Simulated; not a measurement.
# The puckered SnS monolayer between two gates

Aim: charge, voltage and capacitance of the puckered SnS monolayer in a field-effect set-up.

Method: plane-wave DFT, PBE-D3(BJ), built-in PAW.

## 1. Starting point

The cell holds 4 atoms: 2 Sn and 2 S. Cell: a = 4.300 Å, b = 4.080 Å, c = 36.238 Å, α = 90.0°, β = 90.0°, γ = 90.0°. Vacuum lies along c.

## 2. Relaxation

The starting cell is a guess, so the in-plane lattice and the atoms are relaxed first, with the slab cut off from its images along the normal.

Contents of input.yaml:

```yaml
crystal:
  lattice:
    - [4.3, 0.0, 0.0]
    - [0.0, 4.08, 0.0]
    - [0.0, 0.0, 36.2376000003]
  atoms:
    - { symbol: Sn, position: [0.06, 0.0, 0.4636068614] }
    - { symbol: S, position: [0.44, 0.5, 0.466366426] }
    - { symbol: S, position: [0.94, 0.0, 0.533633574] }
    - { symbol: Sn, position: [0.56, 0.5, 0.5363931386] }
  periodic: [true, true, false]
kpoints:
  mp_grid: { grid: [8, 8, 1] }
hamiltonian:
  xc: pbe
  dispersion: d3bj
scf:
  occupations: { method: fermi_dirac, width: 0.05 }
  convergence: { dr2_threshold: 1.0e-09 }
relax:
  f_tol: 0.004
  max_steps: 90
  cell: {}
output:
  write_potential: true
  write_density: true
  volumetric_format: npy
```

Started as:

```bash
dft run input.yaml --threads 4 --pin off --max-ram 8192MiB --backend cpu --events-out ev --progress --plain --runs-dir out
```

Numbers of over 12 decimals in the logs are rounded to 6 here.

What it wrote:

```text
Warning: relax.cell: scf.convergence.dr2_threshold = 1e-9 eV is looser than the 2.50455619898e-10 eV advised for a relaxation that steers and ends on the stress (1e-10 eV for each atom of the cell: 4, times the square of relax.cell.stress_2d_tol = 0.05 N/m over 12.6 Å (the atoms' height at the walk's start and 5 Å past either face), 3.956e-2 GPa, over a crystal's default 0.05). What an SCF threshold leaves in a stress goes as its square root, and in the free energy as the threshold itself, and one threshold admits the most on a small cell: [figures from the program's tests cut] Set scf.convergence.dr2_threshold to 2.50455619898e-10 eV or tighter. [rest of the remark cut]
Engine: dft, aarch64-unknown-linux-gnu
Pseudopotentials: kind: paw
Pseudopotential: Sn, paw, valence charge 14, recommended cutoff 420 eV (normal), Sn.paw
Pseudopotential: S, paw, valence charge 6, recommended cutoff 420 eV (normal), S.paw
Functional definition: PBE
  parameter kappa = 0.804
  parameter beta = 0.066725
  exchange = pbe_x(kappa = kappa, mu = beta*pi^2/3)
  correlation = pbe_c(beta = beta)
Crystal: 4 atoms, lattice volume = 635.752 Å³
Basis set: ecut = 420 eV, 12427 PW (Γ), exchange–correlation on 60×60×486 points (8 copies of the dense FFT grid, shifted against one another)
Bands: 24, of which v1, the nominal top of the filled ones, is band 20 counted from 1 (19 counted from 0)
Symmetry: 4 space group operations
Space group: Pmn21 (ITA 31), of the structure as read, at distance tolerance 8.6e-5 Å
k-points: 25 of 64 (time reversal used)
Non-local potential: Sn, projectors of the file, l = 0: 2, l = 1: 2, l = 2: 2, l = 3: 2
Non-local potential: S, projectors of the file, l = 0: 2, l = 1: 2, l = 2: 2
PAW form: soft (Blöchl's): semilocal exchange-correlation on the pseudo side does not see the compensation charge
PAW one-centre angular grid: Sn, 590 points (default); XC on 64 Gauss nodes
PAW one-centre angular grid: S, 110 points (default); XC on 64 Gauss nodes
Initial density: superposition of atomic densities (neutral atoms: chi_scale 0, normalization atom), corrected by the library's trained network
Initial wavefunctions: pseudopotential atomic-orbital guess
Functional: x = pbe(κ = 0.804, μ = 0.219515), c = pbe(β = 0.066725)
SCF iter   1: F=—  HF=-13854.916623 eV  |F-HF|=—  |Δ(HF+E_count)|=         —  Δρ=8.77e-4  dr2=8.78e-3  ethr=1.77e-3  ⟨swp⟩=12.1  Hψ=4243  notcnv=0
preconditioner: auto → Resta (q_TF=auto, 1.721 Å⁻¹)  ε∞=1.6  [insulator: Δε(μ)=1.509 eV  Ē_g=8.278 eV  σ=0.050 eV  W_gap=1.00  n_scr=58 (ndim 8)  ℏωp=6.6 eV  f_vac=0.801  D(μ)=0.00/eV (n_scr^D=0)  ε∞_Penn≈1.6  vacuum switching on, ρ_ref=5.0e-3 e/Å³]
SCF iter   2: F=—  HF=-13854.913922 eV  |F-HF|=—  |Δ(HF+E_count)|=   2.70e-3  Δρ=4.25e-4  dr2=1.64e-3  ethr=2.19e-5  ⟨swp⟩=3.0  Hψ=1473  notcnv=0
SCF iter   3: F=—  HF=-13854.913884 eV  |F-HF|=—  |Δ(HF+E_count)|=   3.82e-5  Δρ=1.83e-4  dr2=2.74e-4  ethr=4.09e-6  ⟨swp⟩=3.6  Hψ=1325  notcnv=0
SCF iter   4: F=—  HF=-13854.914036 eV  |F-HF|=—  |Δ(HF+E_count)|=   1.52e-4  Δρ=4.85e-5  dr2=2.23e-5  ethr=6.86e-7  ⟨swp⟩=2.9  Hψ=1277  notcnv=0
SCF iter   5: F=—  HF=-13854.914116 eV  |F-HF|=—  |Δ(HF+E_count)|=   8.01e-5  Δρ=1.86e-5  dr2=3.25e-6  ethr=5.58e-8  ⟨swp⟩=2.9  Hψ=1243  notcnv=0
SCF iter   6: F=—  HF=-13854.914204 eV  |F-HF|=—  |Δ(HF+E_count)|=   8.81e-5  Δρ=6.89e-6  dr2=4.43e-7  ethr=8.13e-9  ⟨swp⟩=3.6  Hψ=1300  notcnv=0
SCF iter   7: F=—  HF=-13854.914204 eV  |F-HF|=—  |Δ(HF+E_count)|=   3.50e-8  Δρ=1.55e-6  dr2=1.76e-8  ethr=1.11e-9  ⟨swp⟩=3.6  Hψ=1325  notcnv=0
SCF iter   8: F=-13854.914204 eV  HF=-13854.914204 eV  |F-HF|=2.55e-9  |Δ(HF+E_count)|=   2.69e-8  Δρ=3.11e-7  dr2=5.90e-10  ethr=2.50e-12  ⟨swp⟩=10.1  Hψ=5551  notcnv=0
SCF 1 converged in 8 iterations: F = -13854.914204 eV  dr2 = 5.90e-10
  greatest PAW one-centre occupation: 0.992 electrons in one spin orbital (limit 2), on the Sn atom at site 0 (counted from 0), in its partial waves of l = 2
relax step   1: F+E_penalty+E_count = -13854.91420396 eV  Δ(F+E_penalty+E_count) = +0.000e0 eV  max|allowed force component| = 6.266e-1 eV/Å  Δτ_max = 0.0000 Å  P = +1.928 N/m  Ω = 635.752 Å³  fix = [c, alpha, beta]  reactions: c +0.000 N/m  (8 SCF iters, accepted)
Crystal: 4 atoms, lattice volume = 637.367 Å³
Basis set: ecut = 420 eV, 12435 PW (Γ), exchange–correlation on 60×60×486 points (8 copies of the dense FFT grid, shifted against one another)
Initial density: handed on by an earlier stage of this run
Initial wavefunctions: those handed on with the density
iter 1 solved again at ethr=4.48e-4 eV; its pass at ethr=3.10e-3 eV (dr2=1.79e-1 eV) is discarded
SCF iter   1: F=—  HF=-13855.106148 eV  |F-HF|=—  |Δ(HF+E_count)|=         —  Δρ=4.11e-3  dr2=1.80e-1  ethr=4.48e-4  ⟨swp⟩=2.0  Hψ=5139  notcnv=0
preconditioner: auto → Resta (q_TF=auto, 1.720 Å⁻¹)  ε∞=1.7  [insulator: Δε(μ)=1.653 eV  Ē_g=7.947 eV  σ=0.050 eV  W_gap=1.00  n_scr=58 (ndim 8)  ℏωp=6.6 eV  f_vac=0.794  D(μ)=0.00/eV (n_scr^D=0)  ε∞_Penn≈1.7  vacuum switching on, ρ_ref=4.6e-3 e/Å³]
SCF iter   2: F=—  HF=-13855.069733 eV  |F-HF|=—  |Δ(HF+E_count)|=   3.64e-2  Δρ=2.46e-3  dr2=3.41e-2  ethr=4.48e-4  ⟨swp⟩=4.2  Hψ=1463  notcnv=0
SCF iter   3: F=—  HF=-13855.066491 eV  |F-HF|=—  |Δ(HF+E_count)|=   3.24e-3  Δρ=1.02e-3  dr2=6.91e-3  ethr=8.53e-5  ⟨swp⟩=3.5  Hψ=1255  notcnv=0
SCF iter   4: F=—  HF=-13855.066103 eV  |F-HF|=—  |Δ(HF+E_count)|=   3.89e-4  Δρ=1.74e-4  dr2=1.59e-4  ethr=1.73e-5  ⟨swp⟩=2.5  Hψ=891  notcnv=0
SCF iter   5: F=—  HF=-13855.066179 eV  |F-HF|=—  |Δ(HF+E_count)|=   7.68e-5  Δρ=4.59e-5  dr2=1.15e-5  ethr=3.97e-7  ⟨swp⟩=3.0  Hψ=1216  notcnv=0
SCF iter   6: F=—  HF=-13855.066280 eV  |F-HF|=—  |Δ(HF+E_count)|=   1.01e-4  Δρ=1.14e-5  dr2=7.20e-7  ethr=2.86e-8  ⟨swp⟩=3.5  Hψ=1341  notcnv=0
SCF iter   7: F=—  HF=-13855.066365 eV  |F-HF|=—  |Δ(HF+E_count)|=   8.49e-5  Δρ=2.52e-6  dr2=4.91e-8  ethr=1.80e-9  ⟨swp⟩=3.2  Hψ=1237  notcnv=0
SCF iter   8: F=—  HF=-13855.066365 eV  |F-HF|=—  |Δ(HF+E_count)|=   1.21e-8  Δρ=1.10e-6  dr2=1.42e-8  ethr=1.23e-10  ⟨swp⟩=2.7  Hψ=1203  notcnv=0
SCF iter   9: F=-13855.066365 eV  HF=-13855.066365 eV  |F-HF|=1.09e-11  |Δ(HF+E_count)|=  5.37e-10  Δρ=2.25e-7  dr2=4.18e-10  ethr=2.50e-12  ⟨swp⟩=10.5  Hψ=5576  notcnv=0
SCF 2 converged in 9 iterations: F = -13855.066365 eV  dr2 = 4.18e-10
  greatest PAW one-centre occupation: 0.992 electrons in one spin orbital (limit 2), on the Sn atom at site 3 (counted from 0), in its partial waves of l = 2
[...]
SCF iter   1: F=—  HF=-13855.084686 eV  |F-HF|=—  |Δ(HF+E_count)|=         —  Δρ=6.60e-4  dr2=5.26e-3  ethr=1.30e-5  ⟨swp⟩=3.0  Hψ=4361  notcnv=0
preconditioner: auto → Resta (q_TF=auto, 1.720 Å⁻¹)  ε∞=1.7  [insulator: Δε(μ)=1.657 eV  Ē_g=7.955 eV  σ=0.050 eV  W_gap=1.00  n_scr=58 (ndim 8)  ℏωp=6.6 eV  f_vac=0.799  D(μ)=0.00/eV (n_scr^D=0)  ε∞_Penn≈1.7  vacuum switching on, ρ_ref=4.6e-3 e/Å³]
SCF iter   2: F=—  HF=-13855.083414 eV  |F-HF|=—  |Δ(HF+E_count)|=   1.27e-3  Δρ=3.79e-4  dr2=8.44e-4  ethr=1.30e-5  ⟨swp⟩=3.4  Hψ=1179  notcnv=0
SCF iter   3: F=—  HF=-13855.083292 eV  |F-HF|=—  |Δ(HF+E_count)|=   1.22e-4  Δρ=1.56e-4  dr2=1.82e-4  ethr=2.11e-6  ⟨swp⟩=3.0  Hψ=950  notcnv=0
SCF iter   4: F=—  HF=-13855.083276 eV  |F-HF|=—  |Δ(HF+E_count)|=   1.58e-5  Δρ=3.51e-5  dr2=9.10e-6  ethr=4.56e-7  ⟨swp⟩=3.0  Hψ=928  notcnv=0
SCF iter   5: F=—  HF=-13855.083320 eV  |F-HF|=—  |Δ(HF+E_count)|=   4.40e-5  Δρ=9.67e-6  dr2=6.70e-7  ethr=2.27e-8  ⟨swp⟩=3.2  Hψ=1253  notcnv=0
SCF iter   6: F=—  HF=-13855.083408 eV  |F-HF|=—  |Δ(HF+E_count)|=   8.82e-5  Δρ=2.59e-6  dr2=5.12e-8  ethr=1.67e-9  ⟨swp⟩=3.4  Hψ=1236  notcnv=0
SCF iter   7: F=—  HF=-13855.083408 eV  |F-HF|=—  |Δ(HF+E_count)|=   5.36e-9  Δρ=5.93e-7  dr2=1.77e-9  ethr=1.28e-10  ⟨swp⟩=3.1  Hψ=1297  notcnv=0
SCF iter   8: F=-13855.083408 eV  HF=-13855.083408 eV  |F-HF|=4.73e-11  |Δ(HF+E_count)|=   1.93e-9  Δρ=1.41e-7  dr2=1.19e-10  ethr=2.50e-12  ⟨swp⟩=11.4  Hψ=4695  notcnv=0
SCF 3 converged in 8 iterations: F = -13855.083408 eV  dr2 = 1.19e-10
relax step   3: F+E_penalty+E_count = -13855.08340792 eV  Δ(F+E_penalty+E_count) = -1.704e-2 eV  max|allowed force component| = 7.100e-2 eV/Å  Δτ_max = 0.0336 Å  P = +0.047 N/m  Ω = 638.076 Å³  energy of the carried Pulay correction = -7.149e-5 eV  fix = [c, alpha, beta]  reactions: c +0.000 N/m  (8 SCF iters, accepted)
[...]
relax step   4: F+E_penalty+E_count = -13855.08525641 eV  Δ(F+E_penalty+E_count) = -1.848e-3 eV  max|allowed force component| = 4.275e-2 eV/Å  Δτ_max = 0.0147 Å  P = -0.102 N/m  Ω = 643.962 Å³  energy of the carried Pulay correction = -2.514e-4 eV  fix = [c, alpha, beta]  reactions: c +0.000 N/m  (7 SCF iters, accepted)
[...]
relax step   5: F+E_penalty+E_count = -13855.08603059 eV  Δ(F+E_penalty+E_count) = -7.742e-4 eV  max|allowed force component| = 6.530e-3 eV/Å  Δτ_max = 0.0108 Å  P = -0.055 N/m  Ω = 644.511 Å³  energy of the carried Pulay correction = -2.681e-4 eV  fix = [c, alpha, beta]  reactions: c +0.000 N/m  (7 SCF iters, accepted)
[...]
relax step   6: F+E_penalty+E_count = -13855.08631376 eV  Δ(F+E_penalty+E_count) = -2.832e-4 eV  max|allowed force component| = 7.665e-3 eV/Å  Δτ_max = 0.0040 Å  P = +0.038 N/m  Ω = 642.985 Å³  energy of the carried Pulay correction = -2.217e-4 eV  fix = [c, alpha, beta]  reactions: c +0.000 N/m  (7 SCF iters, accepted)
[...]
relax step   7: F+E_penalty+E_count = -13855.08637644 eV  Δ(F+E_penalty+E_count) = -6.267e-5 eV  max|allowed force component| = 1.663e-3 eV/Å  Δτ_max = 0.0018 Å  P = -0.007 N/m  Ω = 643.759 Å³  energy of the carried Pulay correction = -2.452e-4 eV  fix = [c, alpha, beta]  reactions: c +0.000 N/m  (6 SCF iters, accepted)
Initial wavefunctions: pseudopotential atomic-orbital guess (no wavefunctions were taken with the density)
iter 1 solved again at ethr=8.60e-7 eV; its pass at ethr=3.10e-3 eV (dr2=3.44e-4 eV) is discarded
SCF iter   1: F=—  HF=-13855.086535 eV  |F-HF|=—  |Δ(HF+E_count)|=         —  Δρ=7.27e-6  dr2=6.17e-8  ethr=8.60e-7  ⟨swp⟩=5.0  Hψ=5976  notcnv=0
eigensolver tolerance schedule: the retry pair's looser diagonalisation over-reported the residual by 5572.47 of it (diagonalisation noise at an unbounded share of the residual, at the tolerance the schedule requests for it); recorded, not acted on — ethr = c·dr2/N_el stays at c = 1.0e-1
SCF iter   2: F=—  HF=-13855.086600 eV  |F-HF|=—  |Δ(HF+E_count)|=   6.41e-5  Δρ=3.40e-6  dr2=2.45e-8  ethr=1.54e-10  ⟨swp⟩=5.2  Hψ=2303  notcnv=0
SCF iter   3: F=—  HF=-13855.086601 eV  |F-HF|=—  |Δ(HF+E_count)|=   9.76e-7  Δρ=1.84e-6  dr2=3.81e-9  ethr=6.13e-11  ⟨swp⟩=2.8  Hψ=1192  notcnv=0
SCF iter   4: F=—  HF=-13855.086601 eV  |F-HF|=—  |Δ(HF+E_count)|=   7.37e-7  Δρ=4.14e-7  dr2=1.21e-9  ethr=2.50e-12  ⟨swp⟩=15.9  Hψ=5487  notcnv=0
SCF iter   5: F=-13855.086601 eV  HF=-13855.086601 eV  |F-HF|=3.14e-9  |Δ(HF+E_count)|=   5.67e-8  Δρ=1.06e-7  dr2=7.82e-11  ethr=2.50e-12  ⟨swp⟩=10.0  Hψ=3895  notcnv=0
SCF 8 converged in 5 iterations: F = -13855.086601 eV  dr2 = 7.82e-11
relax step   8: F+E_penalty+E_count = -13855.08660132 eV  Δ(F+E_penalty+E_count) = -2.249e-4 eV  max|allowed force component| = 1.780e-3 eV/Å  Δτ_max = 0.0000 Å  P = -0.008 N/m  Ω = 643.759 Å³  fix = [c, alpha, beta]  reactions: c +0.000 N/m  stress off target by 1.89e-2 N/m on what of the cell is left free  SCF on the basis re-selected at this cell (its energy is not comparable with the rows above)  (5 SCF iters)
basis re-selected at this cell: Δ(F+E_penalty+E_count) = -2.249e-4 eV, ΔP = -0.002 N/m vs the last step (what re-selecting the basis moved, of the pressure what is left beyond the Pulay correction that the steps carried, after the strain that the cell walked since its last selection, with what the two solves' SCF thresholds leave and, on support functions, any second-order correction that the steps lacked; it is no m [...]
SCF converged after 5 iterations
Free energy (F): -13855.086601 eV
Harris-Foulkes:  -13855.086601 eV  (|F-HF|=3.14e-9)
Internal energy: -13855.086601 eV  (E = F + TS)
E sigma→0 (E₀):  -13855.086601 eV
Fermi energy:    -3.887334 eV
--- Per-component energies (eV) ---
  E_band       = -702.821706
  E_kinetic    = 581.939023
  E_local      = -62511.848294  (includes V_loc(G=0)·N_el)
  E_nonlocal   = -8.445038
  E_hartree    = 31156.196751
  E_xc         = -959.226131
  E_vxc        = -365.851085  (∫ρ·V_xc dr)
  E_paw        = -9467.455518  (= ΣΔE_a)
  E_vpaw       = -711.010963  (= ΣTr[D̂ρ^β])
  E_aug_tail   = 0.000002  (compensation charges beyond the density's cutoff)
  E_ewald      = 27354.649927
  E_disp       = -0.897323  (pairwise vdW)
  E_smearing   = -0.000000  (= −TS)
  E_closure    = -0.000000  (closes the sum)
  Σ components = -13855.086601   (vs F -13855.086601, Δ=0.00e0)
--- Forces (eV/Å), atoms counted from 1 ---
  atom   1  Sn    -0.00040502     0.00000000     0.00178021
  atom   2  S      0.00040526    -0.00000000     0.00054847
  atom   3  S      0.00040526    -0.00000000    -0.00054847
  atom   4  Sn    -0.00040502     0.00000000    -0.00178021
  max |Σ_I F_I| component: 4.63e-7 eV/Å
--- 2D stress c σ (N/m, compression-positive) ---
        0.002181       0.000000       0.000000
        0.000000      -0.018885       0.000000
        0.000000       0.000000       0.000000
  P = ½ c Tr σ = -0.0084 N/m
--- Band table (eV; the first three rows and the last of 25) ---
  k-point 0: bands = [... 16 lower, -7.5529, -6.2674, -6.1782, -4.7327, -2.9408, -1.3997, -0.9969, -0.7252]
  k-point 1: bands = [... 16 lower, -7.4311, -6.2478, -5.9443, -4.8294, -2.8045, -1.2471, -1.0838, -0.9434]
  k-point 2: bands = [... 16 lower, -7.1114, -6.1993, -5.4888, -5.1074, -2.4111, -2.3288, -1.2974, -1.0365]
  k-point 24: bands = [... 16 lower, -7.7726, -7.7726, -5.9849, -5.9849, -1.1740, -1.1740, -0.3798, -0.3798]
  the weakly bound empty levels are not read free of the cell's end (no_gap_told)
--- Relaxed structure (7 steps of the walk, 7 accepted, 1 SCFs on fresh bases) ---
  F+E_penalty+E_count = -13855.08660132 eV   max|allowed force component| = 1.780e-3 eV/Å   (the final SCF, on the basis selected at the relaxed cell)
  cell:  # Å, volume = 643.7588 Å³
    - [4.380291, 0.0, 0.0]
    - [0.0, 4.055653, 0.0]
    - [0.0, 0.0, 36.2376000003]
  atoms:
    - { symbol: Sn, position: [0.049185, 0, 0.459323] }
    - { symbol: S, position: [0.450815, 0.5, 0.470049] }
    - { symbol: S, position: [0.950815, 0, 0.529951] }
    - { symbol: Sn, position: [0.549185, 0.5, 0.540677] }
```

Run time: 63 s. Hardware: 4 threads of Arm Neoverse V2, shared host; peak memory 1 GiB; 4 min of CPU time.

Step by step:

```tsv
step	energy less that of the first step (eV)	largest force component (eV/Å)	volume (Å³)
1	0.0000	0.6266	635.75
2	-0.1522	0.2812	637.37
3	-0.1692	0.0710	638.08
4	-0.1711	0.0427	643.96
5	-0.1718	0.0065	644.51
6	-0.1721	0.0077	642.99
7	-0.1722	0.0017	643.76
8*	-0.1724	0.0018	643.76
```

Relaxation steps marked * repeat the geometry before them on a plane-wave basis chosen anew for their cell, so energy and pressure can jump there.

The run keeps the 4 symmetry operations that it works with, so distortions that break them were not tested.

```tsv
cell as run	before	after	change
a (Å)	4.300	4.380	+1.9 %
b (Å)	4.080	4.056	-0.6 %
```

The atoms that moved most (Å, along periodic axes as changes of fractional coordinates times the final cell, across vacuum about the mean position):

```tsv
atom	dx	dy	dz	length
Sn1	-0.047	0.000	-0.155	0.162
Sn4	-0.047	0.000	0.155	0.162
S2	0.047	0.000	0.133	0.142
S3	0.047	0.000	-0.133	0.142
```

The relaxed structure:

```cif
data_structure
_symmetry_space_group_name_H-M 'P 1'
_symmetry_Int_Tables_number 1
_cell_length_a 4.3803
_cell_length_b 4.0557
_cell_length_c 36.2376
_cell_angle_alpha 90.000
_cell_angle_beta 90.000
_cell_angle_gamma 90.000
_cell_volume 643.76
loop_
_atom_site_label
_atom_site_type_symbol
_atom_site_fract_x
_atom_site_fract_y
_atom_site_fract_z
_atom_site_occupancy
Sn1 Sn 0.04918 0.00000 0.45932 1
S2 S 0.45082 0.50000 0.47005 1
S3 S 0.95082 0.00000 0.52995 1
Sn4 Sn 0.54918 0.50000 0.54068 1
```

The lattice constant a goes from 4.300 to 4.380 Å.

(Part 1 of 3 ends here.)

[Logs are printed without paths, hosts, clocks, repeated set-up lines and the standing remarks that a program may print on its own settings, such as how far it seeks lower states.]

[Hosts, paths, dates, database ids (printed as entryN), source tags and the programs' standing remarks are cut or masked in the printed files.]

[Maps of the electrostatic potential energy from the program leave out the sawtooth potential of an applied field or a dipole correction, so their vacuum need not be flat; planar profiles and work functions include it.]
